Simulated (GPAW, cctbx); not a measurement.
# CaSe: deformation density and structure factors from DFT

Aim: compute the bonding part of the density of CaSe, find which reflections carry it, and see how it biases an ordinary refinement.

The structure was built from the rock-salt structure type, with a starting volume within about 10 % of a database entry's, and then relaxed; it need not be the stable form. All numbers below are calculated.

## Step 1: Find the equilibrium geometry

The density hangs on the geometry, so cell and atoms are relaxed first, with the symmetry held. The cutoff is set higher than for the density because stress converges slowly with plane waves.

Settings: GPAW 26.7.0, PBE, 570 eV, 4×4×4 k-points, Fermi–Dirac width 0.05 eV, BFGS to 0.03 eV/Å.

```text
cell
1.0
     0.000000000    2.899715908    2.899715908
     2.899715908    0.000000000    2.899715908
     2.899715908    2.899715908    0.000000000
Ca Se
1 1
Direct
0.000000000 0.000000000 0.000000000
0.500000000 0.500000000 0.500000000
```

```console
$ OMP_NUM_THREADS=1 mpirun -n 4 gpaw python run.py > gpaw.log
```

```text
BFGS:    0       -9.492153        0.760431
BFGS:    1       -9.514666        0.607044
BFGS:    2       -9.557163        0.050394
BFGS:    3       -9.557545        0.003466
cell  4.2210 4.2210 4.2210  60.00 60.00 60.00
volume 53.176 A^3, largest force 0.000 eV/A, largest stress 0.02 GPa
```

After 3 steps the volume has changed by +9.0 % and the energy by -0.065 eV; the largest stress left is 0.02 GPa. It took 9.1 s on 4 cores of Arm Neoverse V1 (shared host), peak memory 0.7 GiB.

Relaxed structure: Fm-3m (no. 225), a = 5.9693 Å, b = 5.9693 Å, c = 5.9693 Å, α = 90.00°, β = 90.00°, γ = 90.00°.

```
atom  mult.    x  y  z
 Se1      4  1/2  0  0
 Ca1      4    0  0  0
```

## Step 2: The all-electron density

X-rays see the whole electron density, so the PAW density is rebuilt with its core regions. Subtracting spherical free atoms from the same code cancels the cores and leaves the deformation density Δρ, the part due to bonding.

Settings: PBE, 450 eV, 6×6×6 k-points, Fermi–Dirac width 0.05 eV; primitive cell of 2 atoms.

```console
$ OMP_NUM_THREADS=1 mpirun -n 4 gpaw python run.py > gpaw.log
```

```text
|iter:   1|       0s |   -9.531982 | +0.11 |       |
|iter:   2|       0s |   -9.586465 | -1.26 | -1.20 |
|iter:   3|       0s |   -9.653357 | -1.29 | -1.22 |
...
|iter:   7|       1s |   -9.559702c| -4.99 | -3.18 |
|iter:   8|       1s |   -9.559709c| -6.31 | -3.51 |
|iter:   9|       1s |   -9.559709c| -7.47c| -4.41c|
```

```text
grid (42, 42, 42)  electrons 54.000  moved by bonding 0.468 e
deformation density beyond 0.5 A of the nuclei: max 0.078, min -0.031 e/A^3
atom        x       y       z   Voronoi charge  moment
Se1    0.5000  0.5000  0.5000     -0.264       0.00
Ca2    0.0000  0.0000  0.0000      0.264       0.00
mean inner potential of superposed free atoms 14.893 V
total magnetic moment 0.000 muB
```

Deformation density in a plane through the shortest contact of the Se atom at the origin, in 0.01 e/Å³ (clipped at ±99); x from -1.6 to 4.6 Å, y from 2.4 down to -2.4 Å:

```text
  1  -1  -1   4   7   3  -1  -1   2   4   1  -1   0   4   3   0
  0  -2  -2   0   2  -1  -2  -2   0   2   4   5   4   3   1  -1
 -1  -1  -1   1   2   1  -1  -1  -1   0   2   3   3   1  -1  -1
 -1   0   2   4   5   3   1  -1  -2  -2   0   1   0  -2  -2  -1
 -1   2   3   3   3   3   3   1  -1  -2   0   4   1  -2  -2   0
  1   4   3  -2   .  -1   4   3   0   0   4   .   2   1   0   2
  2   5   2   .   .  -3   4   4   1   3   5   .   .   5   1   3
  1   4   3  -2   .  -1   4   3   0   0   4   .   2   1   0   2
 -1   2   3   3   3   4   3   1  -1  -2   0   4   1  -2  -2   0
 -1   0   2   4   5   3   1  -1  -2  -2   0   1   0  -2  -2  -1
 -1  -1  -1   1   2   1  -1  -1  -1   0   2   3   3   1  -1  -1
  0  -2  -2   0   2   0  -2  -2   0   2   4   5   4   3   1  -1
  1  -1  -1   4   7   3  -1  -1   2   4   1  -1   0   3   3   0
```

Atoms in or within 0.15 Å of the plane: Se (0.0, 0.0), Ca (3.0, 0.0) Å. Dots mark points within about 0.45 Å of a nucleus; large values next to them are atomic features.

Se gains most (-0.26 e) and Ca loses most (+0.26 e), as electronegativity suggests. Such charges fall far short of formal ones, since overlapping free atoms already put density on their neighbours. Along the shortest contact from the Se atom at the map's origin, Se–Ca at 2.98 Å, Δρ is +0.03 e/Å³ at the midpoint and highest, +0.08, 2.40 Å from Se (points within 0.5 Å of a nucleus left out): little piles up between the atoms. Point values carry grid noise of about 0.01 e/Å³. The run needed 9 iterations, 4.7 s.

## Step 3: Structure factors

The Fourier components of Δρ, added to those of the free atoms, give the static X-ray structure factors; the Mott–Bethe relation turns them into the Fourier components V of the potential that fast electrons feel.

```text
static structure factors of the conventional cell: F in electrons, V (Mott-Bethe) in volts
   h  k  l      d  |F| table  |F| free   |F| DFT   change   |V| free  |V| DFT  change %
   1  1  1  3.4464    54.115    54.074    54.609    0.535     0.493    0.356    -27.8
   0  2  0  2.9846   174.327   174.439   175.388    0.949     7.978    7.796     -2.3
   0  2  2  2.1105   155.176   155.192   155.046   -0.147     5.836    5.850      0.2
   1  3  1  1.7998    47.124    47.013    46.508   -0.505     0.627    0.663      5.6
   2  2  2  1.7232   142.255   142.171   141.757   -0.414     4.724    4.751      0.6
   0  4  0  1.4923   132.446   132.329   132.411    0.082     4.015    4.011     -0.1
   1  3  3  1.3695    44.108    43.873    43.839   -0.035     0.490    0.491      0.3
   0  4  2  1.3348   124.572   124.463   124.369   -0.094     3.514    3.518      0.1
   2  4  2  1.2185   118.039   117.941   117.802   -0.139     3.137    3.142      0.1
   3  3  3  1.1488    41.074    40.851    40.978    0.127     0.431    0.427     -0.8
   1  5  1  1.1488    41.074    40.851    40.934    0.083     0.431    0.428     -0.6
   0  4  4  1.0552   107.678   107.560   107.493   -0.068     2.602    2.604      0.1
   1  5  3  1.0090    37.859    37.666    37.797    0.131     0.402    0.399     -0.7
   2  4  4  0.9949   103.442   103.298   103.225   -0.073     2.404    2.405      0.1
```

The largest X-ray change is +0.95 e on 020, 0.5 % of |F|. For electrons V goes as (Z − F)/g², so a change of F counts against Z − F, which is small at low angle and wherever the atoms' terms cancel: |V| of 111 moves by -27.8 % (0.49 to 0.36 V) against +1.0 % in |F|. The last three rows change by 0.13 e or less, against 0.95 e at the top: the effect is concentrated at low angle. The tabulated Hartree–Fock atoms differ from the free DFT atoms by up to 0.23 e, so the choice of reference atom matters too.

## Step 4: Which functional?

The same geometry is run with other functionals, to see whether the bonding signal is larger than the spread between approximations. Free atoms are LDA for LDA and PBE otherwise, meta-GGAs and hybrids keep PBE cores; hybrids take a coarser mesh, so PBE is repeated on it.

| run | ΔF 020 (e) | ΔF 111 (e) | ΔF 131 (e) | q(Se) (e) | moved (e) | time |
| --- | --- | --- | --- | --- | --- | --- |
| PBE | +0.949 | +0.535 | -0.505 | -0.264 | 0.468 | 4.7 s |
| LDA | +0.882 | +0.494 | -0.480 | -0.248 | 0.444 | 4.4 s |
| RPBE | +0.992 | +0.571 | -0.552 | -0.284 | 0.508 | 4.9 s |
| r2SCAN | +0.990 | +0.704 | -0.541 | -0.317 | 0.518 | 10 s |
| HSE06 3×3×3 | +0.969 | +0.724 | -0.569 | -0.323 | 0.520 | 88 s |
| PBE 3×3×3 | +1.008 | +0.572 | -0.517 | -0.276 | 0.489 | 4.1 s |
| PBE 300 eV | +0.935 | +0.546 | -0.497 | -0.264 | 0.453 | 4.2 s |
| PBE 650 eV | +0.948 | +0.536 | -0.505 | -0.264 | 0.470 | 5.2 s |
| PBE 3×3×3 | +1.008 | +0.572 | -0.517 | -0.276 | 0.489 | 4.1 s |
| PBE 150 eV (unsound) | +0.803 | +0.716 | -0.470 | -0.303 | 0.477 | 3.6 s |

At the base's settings ΔF(020) spans +0.882 to +0.992 e, a spread of 12 % of the PBE value; over the three listed reflections the spread is at most 39 %, so the sign holds and the size hangs on the functional. Like for like on the coarse mesh, ΔF(020) goes from +1.008 e (PBE) to +0.969 e (HSE06), at 22 times the time; the mesh alone moves PBE by +0.059 e. The run marked unsound (cutoff far too low) misses ΔF(020) by 0.146 e. The hybrid runs use crystal symmetry and a single coarse mesh, with no separate check of either. Times are from shared hosts.

## Step 5: Refining ordinary atoms against data with bonding

Routine crystallography fits spherical atoms. To see the bias, intensities are simulated from tabulated atoms plus the DFT change ΔF, so that bonding alone can misfit (1806 reflections of the full sphere, merged to the counts below, to 0.5 Å, 0.5 % proportional noise plus counting noise, assumed isotropic U as listed, Δρ smeared by the mean U) and refined with cctbx over different ranges.

```
                    range  data      R1  GooF  U Se1 (true 0.0094)  U Ca1 (true 0.0113)  largest shift (Å)  Δρ max, min (e/Å³)
                 all data    69  0.0023  1.59               0.0094               0.0113             0.0000         0.09, -0.08
 low resolution, d > 0.84    19  0.0019  2.46               0.0093               0.0114             0.0000         0.05, -0.05
     high order, d < 0.75    44  0.0021  0.96               0.0094               0.0113             0.0000         0.05, -0.05
occupancies free, d > 0.7    31  0.0022  1.97               0.0093               0.0115             0.0000         0.05, -0.08
```

With all data GooF is 1.59, so the misfit of spherical atoms stands above the noise; the top residual peak lies 0.67 Å from Ca and 2.65 Å from Se. No U is off by more than 3 s.u. at low resolution. Symmetry fixes every coordinate, so the shifts are zero by construction. With Se1 held at 1 and the scale free, the other occupancies refine to Ca1 1.003(0.002), within three s.u. of full.

## Step 6: Answer

Bonding moves 0.47 e in the primitive cell of CaSe and changes the structure factors of the conventional cell in the table above by at most 0.95 e (020, 0.5 %), and among reflections above 2 % of the strongest by up to 1.1 % (131). The shortest bond, Se–Ca, has Δρ = +0.03 e/Å³ at its midpoint. At the base's settings ΔF(020) spans +0.882 to +0.992 e, a spread of 12 % of the PBE value; over the three listed reflections the spread is at most 39 %, so the sign holds and the size hangs on the functional. With all data GooF is 1.59, so the misfit of spherical atoms stands above the noise. Limits: static density, frozen cores, no spin–orbit coupling.

[Outputs are excerpts: Python notices, other lines and further rows are left out; steps that failed or that the build refused (PBEsol, TPSS) are not shown.]

[Logs are printed without paths, hosts, clocks, repeated set-up lines and the standing remarks that a program may print on its own settings, such as how far it seeks lower states.]
